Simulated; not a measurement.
# Moving the knobs of a GW run on HfSeS (1T monolayer (Janus))

A base run on HfSeS (1T monolayer (Janus)), then changed inputs.

Main program and level: unnamed code; G0W0 on PBE, plane waves, PAW; PAW set soft_1.

In doubt: GW ran without a cut-off Coulomb interaction for the vacuum (step 4), so the values of those runs are not to be relied on.

## Step 1: Starting point

The cell holds 3 atoms: 1 Hf, 1 S and 1 Se. Cell: a = 3.718 Å, b = 3.718 Å, c = 29.200 Å, α = 90.0°, β = 90.0°, γ = 120.0°. Vacuum lies along c.

The structure was relaxed with PBE. The runs that relaxed it are not among those shown. Spin-orbit coupling is left out unless a step names it. The Coulomb interaction is cut off across the vacuum.

## Step 2: The base run: 3×3×1 mesh, 314 empty bands, screening to 54 eV, PAW set soft_1 files

Now the one-shot GW correction: screening in the RPA, then the self-energy of the levels asked for. This step takes PAW set soft_1 files.

File input.yaml:

```yaml
crystal:
  lattice:
    - [3.7179336026, 0.0, 0.0]
    - [-1.8589668013, 3.2198249494, 0.0]
    - [0.0, 0.0, 29.2]
  atoms:
    - { symbol: Hf, position: [0.0, 0.0, 0.5040334804] }
    - { symbol: S, position: [0.3333333333, 0.6666666667, 0.5515380749] }
    - { symbol: Se, position: [0.6666666667, 0.3333333333, 0.4484619251] }
  periodic: [true, true, false]
kpoints:
  mp_grid: { grid: [3, 3, 1] }
hamiltonian:
  xc: pbe
  pseudopotentials: { kind: paw, paw: { folder: soft_1 } }
scf:
  occupations: { method: fixed }
gw:
  n_empty_bands: 314
  ecut_chi: 54.0
  qp_bands: [v2, c2]
  qp_kpoints: band_edges
  screening: { model: contour_deformation }
```

Launch:

```sh
$ dft run input.yaml --threads 4 --pin off --max-ram 17510MiB --backend cpu --events-out ev --progress --plain --runs-dir out
```

Numbers of over 12 decimals in the logs are rounded to 6 here.

What it wrote:

```text
Engine: dft, aarch64-unknown-linux-gnu
Pseudopotentials: kind: paw
Pseudopotential: Hf, paw, valence charge 26, recommended cutoff 420 eV (normal), soft_1/Hf.paw
Pseudopotential: S, paw, valence charge 6, recommended cutoff 420 eV (normal), soft_1/S.paw
Pseudopotential: Se, paw, valence charge 16, recommended cutoff 420 eV (normal), soft_1/Se.paw
Functional definition: PBE
  parameter kappa = 0.804
  parameter beta = 0.066725
  exchange = pbe_x(kappa = kappa, mu = beta*pi^2/3)
  correlation = pbe_c(beta = beta)
Crystal: 3 atoms, lattice volume = 349.556 Å³
Basis set: ecut = 420 eV, 6865 PW (Γ)
Bands: 29, of which v1, the nominal top of the filled ones, is band 24 counted from 1 (23 counted from 0)
Symmetry: 6 space group operations
Space group: P3m1 (ITA 156), of the structure as read, at distance tolerance 7.0e-5 Å
k-points: 3 of 9 (time reversal used)
Non-local potential: Hf, projectors of the file, l = 0: 3, l = 1: 2, l = 2: 2, l = 3: 3
Non-local potential: S, projectors of the file, l = 0: 2, l = 1: 2, l = 2: 1
Non-local potential: Se, projectors of the file, l = 0: 2, l = 1: 2, l = 2: 3, l = 3: 1
PAW form: soft (Blöchl's): semilocal exchange-correlation on the pseudo side does not see the compensation charge
PAW one-centre angular grid: Hf, 590 points (default); XC on 64 Gauss nodes
PAW one-centre angular grid: S, 110 points (default); XC on 64 Gauss nodes
PAW one-centre angular grid: Se, 590 points (default); XC on 64 Gauss nodes
Initial density: superposition of atomic densities (neutral atoms: chi_scale 0, normalization atom)
Initial wavefunctions: pseudopotential atomic-orbital guess
Functional: x = pbe(κ = 0.804, μ = 0.219515), c = pbe(β = 0.066725)
SCF iter   1: F=—  HF=-22098.311923 eV  |F-HF|=—  |Δ(HF+E_count)|=         —  Δρ=2.24e-2  dr2=2.95e0  ethr=3.10e-3  ⟨swp⟩=6.3  Hψ=396  notcnv=0  defer=8
preconditioner: auto → Resta (q_TF=auto, 1.960 Å⁻¹)  ε∞=1.8  [insulator: Δε(μ)=1.860 eV  Ē_g=11.834 eV  n_scr=24 (ndim 8)  ℏωp=10.9 eV  f_vac=0.770  ε∞_Penn≈1.8  vacuum switching on, ρ_ref=1.0e-2 e/Å³]
SCF iter   2: F=—  HF=-22097.556038 eV  |F-HF|=—  |Δ(HF+E_count)|=   7.56e-1  Δρ=9.39e-3  dr2=4.97e-1  ethr=3.10e-3  ⟨swp⟩=4.7  Hψ=207  notcnv=0  defer=7
SCF iter   3: F=—  HF=-22097.487417 eV  |F-HF|=—  |Δ(HF+E_count)|=   6.86e-2  Δρ=5.30e-3  dr2=1.62e-1  ethr=1.04e-3  ⟨swp⟩=3.7  Hψ=163  notcnv=0  defer=9
SCF iter   4: F=—  HF=-22097.478330 eV  |F-HF|=—  |Δ(HF+E_count)|=   9.09e-3  Δρ=2.66e-3  dr2=8.65e-2  ethr=3.37e-4  ⟨swp⟩=3.7  Hψ=181  notcnv=0  defer=9
SCF iter   5: F=—  HF=-22097.472608 eV  |F-HF|=—  |Δ(HF+E_count)|=   5.72e-3  Δρ=1.45e-3  dr2=1.27e-2  ethr=1.80e-4  ⟨swp⟩=3.3  Hψ=113  notcnv=0  defer=9
[...]
G₀W₀ screening: q 1/3
[... further progress lines ...]
NSCF: frozen V_eff on 1 k-points
SCF converged after 11 iterations
Free energy (F): -22097.472959 eV
Harris-Foulkes:  -22097.472959 eV  (|F-HF|=3.90e-9)
Internal energy: -22097.472959 eV  (E = F + TS)
E sigma→0 (E₀):  -22097.472959 eV
Fermi energy:    -5.746832 eV
--- Per-component energies (eV) ---
  E_band       = -1307.163401
  E_kinetic    = 620.760518
  E_local      = -115069.029596  (includes V_loc(G=0)·N_el)
  E_nonlocal   = -259.483114
  E_hartree    = 57041.693877
  E_xc         = -439.853452
  E_vxc        = -426.888796  (∫ρ·V_xc dr)
  E_paw        = -10435.670864  (= ΣΔE_a)
  E_vpaw       = -255.914906  (= ΣTr[D̂ρ^β])
  E_aug_tail   = -0.000294  (compensation charges beyond the density's cutoff)
  E_ewald      = 46444.109967
  E_smearing   = -0.000000  (= −TS)
  E_closure    = -0.000000  (closes the sum)
  Σ components = -22097.472959   (vs F -22097.472959, Δ=0.00e0)
--- Band table (eV) ---
  k-point 0: bands = [... 20 lower, -8.6385, -6.9111, -5.7468, -5.7468, -4.2120, -4.2120, -3.5917, -1.2346, ... 1 higher]
  k-point 1: bands = [... 20 lower, -8.5183, -8.4430, -6.9171, -6.8293, -4.8096, -2.6626, -2.4742, -0.7482, ... 1 higher]
  k-point 2: bands = [... 20 lower, -9.2272, -7.9842, -7.8550, -7.7583, -3.5376, -2.8980, -2.6155, -0.6590, ... 1 higher]
--- G₀W₀: contour deformation, 7 samples at zero and on the imaginary axis and 1 off it, 9 q-points, 314 empty bands' worth ---
  eigenvalues of the whole cell's RPA ε∞ on this k-mesh (on a slab, of 1 + 4πα/V) = 1.1619, 6.3508, 6.3508; static W/v taken at q = 0 is 0.383212
  band pass: the eigensolver left bands unlocked in 1 slot; of largest residual, k=2: 1 band unlocked, the lowest band 342 (counted from 1), max residual 1.66e-4 eV over all its bands; `*` marks the rows of those k-points, and any row can be off: every row's sums read bands of every k-point
  gw.qp_kpoints: band_edges: 3 of 3 stored k-points solved, in 1 pass; an edge of the gap read off the rows below is read off those points alone
    ik  band        ε_KS         Σx   Σc(E_QP)       V_xc       Z   E_QP_lin       E_QP  E_QP is
     0    23     -5.7468   -18.4135     2.2065   -16.0599  0.6993    -5.8949    -5.8940  root
     0    24     -5.7468   -18.4135     2.2065   -16.0599  0.6993    -5.8949    -5.8940  root
     0    25     -4.2120   -10.4464    -4.8083   -15.8382  0.6952    -3.6086    -3.6285  root
     0    26     -4.2120   -10.4464    -4.8083   -15.8382  0.6952    -3.6086    -3.6285  root
     1    23     -6.9171   -17.4889     2.4123   -14.8515  0.6876    -7.1447    -7.1422  root
     1    24     -6.8293   -17.9148     2.3709   -15.2970  0.6873    -7.0789    -7.0761  root
     1    25     -4.8096    -9.7993    -4.2383   -14.4986  0.7022    -4.3381    -4.3486  root
     1    26     -2.6626   -11.2998    -5.2810   -17.2080  0.6940    -2.0085    -2.0355  root
     2    23     -7.8550   -17.5673     2.9135   -14.3014  0.6798    -8.2143    -8.2073  root *
     2    24     -7.7583   -17.7188     2.6377   -14.8382  0.6732    -8.0037    -8.0013  root *
     2    25     -3.5376   -10.1349    -5.0371   -15.7281  0.6913    -2.9648    -2.9814  root *
     2    26     -2.8980   -11.0702    -4.8689   -16.5124  0.6843    -2.3126    -2.3248  root *
```

Elapsed: 36 s, on 4 threads of Arm Neoverse V2, shared host; peak memory 2.2 GiB; 2.2 min of CPU time.

Reading the cycles: dr2 is the Hartree energy of the density residual (eV), the measure of convergence; HF is the Harris–Foulkes estimate of the energy, which meets the free energy F at convergence.

This step gave:

```yaml
bands_summed: 338
plane_waves_in_the_screening_matrix: 299
q_points_in_the_mesh: 9
g0w0_gap_on_the_mesh: 1.545 eV
k_of_the_valence_top: 0, 0, 0
k_of_the_conduction_bottom: 0, 0.3333, 0
starting_gap_on_the_mesh: 0.9372 eV
z_at_the_valence_top: 0.6993
z_at_the_conduction_bottom: 0.7022
least_direct_g0w0_gap_on_the_computed_points: 2.265 eV
```

The gap on the mesh goes from 0.94 eV to 1.55 eV, a correction of +0.61 eV. Between the two edge states, bare exchange in place of the xc potential would open the gap by 7.05 eV, and correlation takes back 6.44 eV.

## Step 3: Variant: taller cell

The cell differs from the one that the last finished run ended in (c 29.200 → 41.200 Å).

input.yaml, the sections that differ from step 2:

```yaml
crystal:
  lattice:
    - [3.7179336026, 0.0, 0.0]
    - [-1.8589668013, 3.2198249494, 0.0]
    - [0.0, 0.0, 41.2]
  atoms:
    - { symbol: Hf, position: [0.0, 0.0, 0.5028586803] }
    - { symbol: S, position: [0.3333333333, 0.6666666667, 0.5365269851] }
    - { symbol: Se, position: [0.6666666667, 0.3333333333, 0.4634730149] }
  periodic: [true, true, false]
gw:
  n_empty_bands: 444
  ecut_chi: 54.0
  qp_bands: [v2, c2]
  qp_kpoints: band_edges
  screening: { model: contour_deformation }
# kpoints, hamiltonian, scf: as in step 2
```

What it wrote:

```text
[...]
Crystal: 3 atoms, lattice volume = 493.209 Å³
Basis set: ecut = 420 eV, 9701 PW (Γ)
Bands: 29, of which v1, the nominal top of the filled ones, is band 24 counted from 1 (23 counted from 0)
Symmetry: 6 space group operations
[...]
k-points: 3 of 9 (time reversal used)
[...]
SCF iter   1: F=—  HF=-22098.312861 eV  |F-HF|=—  |Δ(HF+E_count)|=         —  Δρ=1.89e-2  dr2=2.94e0  ethr=3.10e-3  ⟨swp⟩=6.7  Hψ=424  notcnv=0  defer=8
[...]
SCF iter  11: F=-22097.473022 eV  HF=-22097.473022 eV  |F-HF|=4.92e-9  |Δ(HF+E_count)|=   4.05e-8  Δρ=9.70e-7  dr2=4.47e-9  ethr=2.08e-10  ⟨swp⟩=3.7  Hψ=226  notcnv=0
SCF 1 converged in 11 iterations: F = -22097.473022 eV  dr2 = 4.47e-9
[...]
NSCF: frozen V_eff on 3 k-points
G₀W₀ screening: q 1/3
[... further progress lines ...]
[...]
SCF converged after 11 iterations
Free energy (F): -22097.473022 eV
[...]
Internal energy: -22097.473022 eV  (E = F + TS)
E sigma→0 (E₀):  -22097.473022 eV
Fermi energy:    -5.746859 eV
[...]
--- Band table (eV) ---
  k-point 0: bands = [... 20 lower, -8.6385, -6.9112, -5.7469, -5.7469, -4.2120, -4.2120, -3.5917, -1.2349, ... 1 higher]
  k-point 1: bands = [... 20 lower, -8.5183, -8.4430, -6.9171, -6.8293, -4.8096, -2.6626, -2.4742, -0.7483, ... 1 higher]
  k-point 2: bands = [... 20 lower, -9.2272, -7.9841, -7.8550, -7.7584, -3.5376, -2.8980, -2.6155, -0.6590, ... 1 higher]
[...]
0    23     -5.7469   -18.4136     2.2034   -16.0599  0.6993    -5.8980    -5.8971  root
     0    24     -5.7469   -18.4136     2.2034   -16.0599  0.6993    -5.8980    -5.8971  root
     0    25     -4.2120   -10.4464    -4.8113   -15.8382  0.6951    -3.6118    -3.6315  root
     0    26     -4.2120   -10.4464    -4.8113   -15.8382  0.6951    -3.6118    -3.6315  root
     1    23     -6.9171   -17.4889     2.4094   -14.8516  0.6876    -7.1477    -7.1451  root
     1    24     -6.8293   -17.9148     2.3680   -15.2970  0.6873    -7.0819    -7.0791  root
     1    25     -4.8096    -9.7993    -4.2409   -14.4986  0.7021    -4.3408    -4.3512  root
     1    26     -2.6626   -11.2998    -5.2840   -17.2080  0.6944    -2.0115    -2.0385  root
     2    23     -7.8550   -17.5673     2.9108   -14.3015  0.6797    -8.2171    -8.2100  root
     2    24     -7.7584   -17.7189     2.6348   -14.8382  0.6731    -8.0068    -8.0042  root
     2    25     -3.5376   -10.1348    -5.0401   -15.7281  0.6912    -2.9679    -2.9844  root
     2    26     -2.8980   -11.0702    -4.8722   -16.5124  0.6842    -2.3160    -2.3280  root
```

Wall time 91 s (4 threads); peak memory 3.8 GiB.

The G0W0 gap on the mesh is 1.546 eV.

Against the base:

| setting | base | variant |
| --- | --- | --- |
| empty bands | 314 | 444 |
| cell height (Å) | 29.2 | 41.2 |

| quantity | variant | base |
| --- | --- | --- |
| starting gap on the mesh | 0.937 | 0.937 |
| G0W0 gap on the mesh | 1.546 | 1.545 |
| least direct G0W0 gap on the computed points | 2.266 | 2.265 |
| Z at the valence top | 0.699 | 0.699 |
| Z at the conduction bottom | 0.702 | 0.702 |

## Step 4: Variant: repeated sheets, Coulomb interaction not cut

The cell differs from the one that the last finished run ended in (c 41.200 → 19.000 Å).

input.yaml, the sections that differ from step 3:

```yaml
crystal:
  lattice:
    - [3.7179336026, 0.0, 0.0]
    - [-1.8589668013, 3.2198249494, 0.0]
    - [0.0, 0.0, 19.0]
  atoms:
    - { symbol: Hf, position: [0.0, 0.0, 0.5061988225] }
    - { symbol: S, position: [0.3333333333, 0.6666666667, 0.5792058835] }
    - { symbol: Se, position: [0.6666666667, 0.3333333333, 0.4207941165] }
  periodic: [true, true, true]
gw:
  n_empty_bands: 204
  ecut_chi: 54.0
  qp_bands: [v2, c2]
  qp_kpoints: band_edges
  screening: { model: contour_deformation }
# kpoints, hamiltonian, scf: as in step 3
```

What it wrote:

```text
[...]
Crystal: 3 atoms, lattice volume = 227.451 Å³
Basis set: ecut = 420 eV, 4467 PW (Γ)
Bands: 29, of which v1, the nominal top of the filled ones, is band 24 counted from 1 (23 counted from 0)
Symmetry: 6 space group operations
[...]
k-points: 3 of 9 (time reversal used)
[...]
SCF iter   1: F=—  HF=-22098.317542 eV  |F-HF|=—  |Δ(HF+E_count)|=         —  Δρ=2.79e-2  dr2=2.95e0  ethr=3.10e-3  ⟨swp⟩=5.0  Hψ=345  notcnv=0  defer=7
[...]
SCF iter  10: F=-22097.472933 eV  HF=-22097.472933 eV  |F-HF|=7.21e-9  |Δ(HF+E_count)|=   1.77e-7  Δρ=2.62e-6  dr2=1.91e-8  ethr=2.08e-10  ⟨swp⟩=12.7  Hψ=370  notcnv=0
SCF 1 converged in 10 iterations: F = -22097.472933 eV  dr2 = 1.91e-8
[...]
G₀W₀ screening: q 1/3
[... further progress lines ...]
[...]
SCF converged after 10 iterations
Free energy (F): -22097.472933 eV
[...]
Internal energy: -22097.472933 eV  (E = F + TS)
E sigma→0 (E₀):  -22097.472933 eV
Fermi energy:    -1.033871 eV
[...]
--- Band table (eV) ---
  k-point 0: bands = [... 20 lower, -3.9252, -2.1982, -1.0339, -1.0339, 0.5011, 0.5011, 1.1216, 3.4750, ... 1 higher]
  k-point 1: bands = [... 20 lower, -3.8053, -3.7296, -2.2041, -2.1164, -0.0964, 2.0505, 2.2388, 3.9649, ... 1 higher]
  k-point 2: bands = [... 20 lower, -4.5144, -3.2705, -3.1420, -3.0458, 1.1756, 1.8150, 2.0976, 4.0538, ... 1 higher]
[...]
0    23     -1.0339   -18.5105     2.3010   -16.0599  0.7041    -1.1844    -1.1835  root
     0    24     -1.0339   -18.5105     2.3010   -16.0599  0.7041    -1.1844    -1.1835  root
     0    25      0.5011   -10.4346    -4.8132   -15.8383  0.7001     1.1102     1.0916  root
     0    26      0.5011   -10.4346    -4.8132   -15.8383  0.7001     1.1102     1.0916  root
     1    23     -2.2041   -17.6047     2.5127   -14.8515  0.6922    -2.4472    -2.4446  root
     1    24     -2.1164   -17.9786     2.4530   -15.2970  0.6920    -2.3471    -2.3450  root
     1    25     -0.0964    -9.7447    -4.2682   -14.4987  0.7071     0.4000     0.3894  root
     1    26      2.0505   -11.2815    -5.2809   -17.2080  0.6986     2.7229     2.6961  root
     2    23     -3.1420   -17.6326     2.9912   -14.3016  0.6845    -3.4878    -3.4818  root
     2    24     -3.0458   -17.8029     2.7288   -14.8380  0.6779    -3.2840    -3.2819  root
     2    25      1.1756   -10.1218    -5.0415   -15.7283  0.6962     1.7561     1.7406  root
     2    26      1.8150   -11.0232    -4.8855   -16.5122  0.6893     2.4305     2.4185  root
```

The job ended after 11 s (4 threads; peak memory 1.1 GiB; 42 s of CPU time).

Against the base:

| setting | base | variant |
| --- | --- | --- |
| empty bands | 314 | 204 |
| cell height (Å) | 29.2 | 19.0 |
| Coulomb cut-off | across the vacuum | none |

| quantity | variant | base |
| --- | --- | --- |
| starting gap on the mesh | 0.937 | 0.937 |
| G0W0 gap on the mesh | 1.573 | 1.545 |
| least direct G0W0 gap on the computed points | 2.275 | 2.265 |
| Z at the valence top | 0.704 | 0.699 |
| Z at the conduction bottom | 0.707 | 0.702 |

## Step 5: What came out

```yaml
base: 1.55 eV, 36 s
taller_cell: 1.55 eV, 91 s
repeated_sheets_coulomb_interaction_not_cut: 1.57 eV, 11 s
```

In words: Taller cell: the gap moves by +0.0005 eV and the time by a factor of 2.6. The variant differs from the base in empty bands and cell height together, so the change can't be laid to one of them. Repeated sheets, Coulomb interaction not cut: the gap moves by +0.03 eV and the time by a factor of 0.32; such settings are too crude to quote. The variant differs from the base in empty bands, cell height and Coulomb cut-off together, so the change can't be laid to one of them. All runs here use a coarse mesh and modest cutoffs; they test settings and are not final values. Mesh or cutoff lie under what a gap needs, so these runs test behaviour and cost; their gaps are not to be quoted. The mesh in the plane is coarse for a sheet; gap and any exciton binding can still move on denser ones. The many-body steps are scalar-relativistic: spin-orbit coupling is not in them.

[Paths, hosts, dates, memory and timing lines, banners, echoed tables and standing remarks are left out of the program output.]

[Logs are printed without paths, hosts, clocks, repeated set-up lines and the standing remarks that a program may print on its own settings, such as how far it seeks lower states.]

[Runs of the session that timed out or met a known fault of the program may be left out.]

[Cells called generated may have been cut or substituted from an entry of the Crystallography Open Database or the Materials Project.]

[Hosts, paths, dates, database ids (printed as entryN), source tags and the programs' standing remarks are cut or masked in the printed files.]
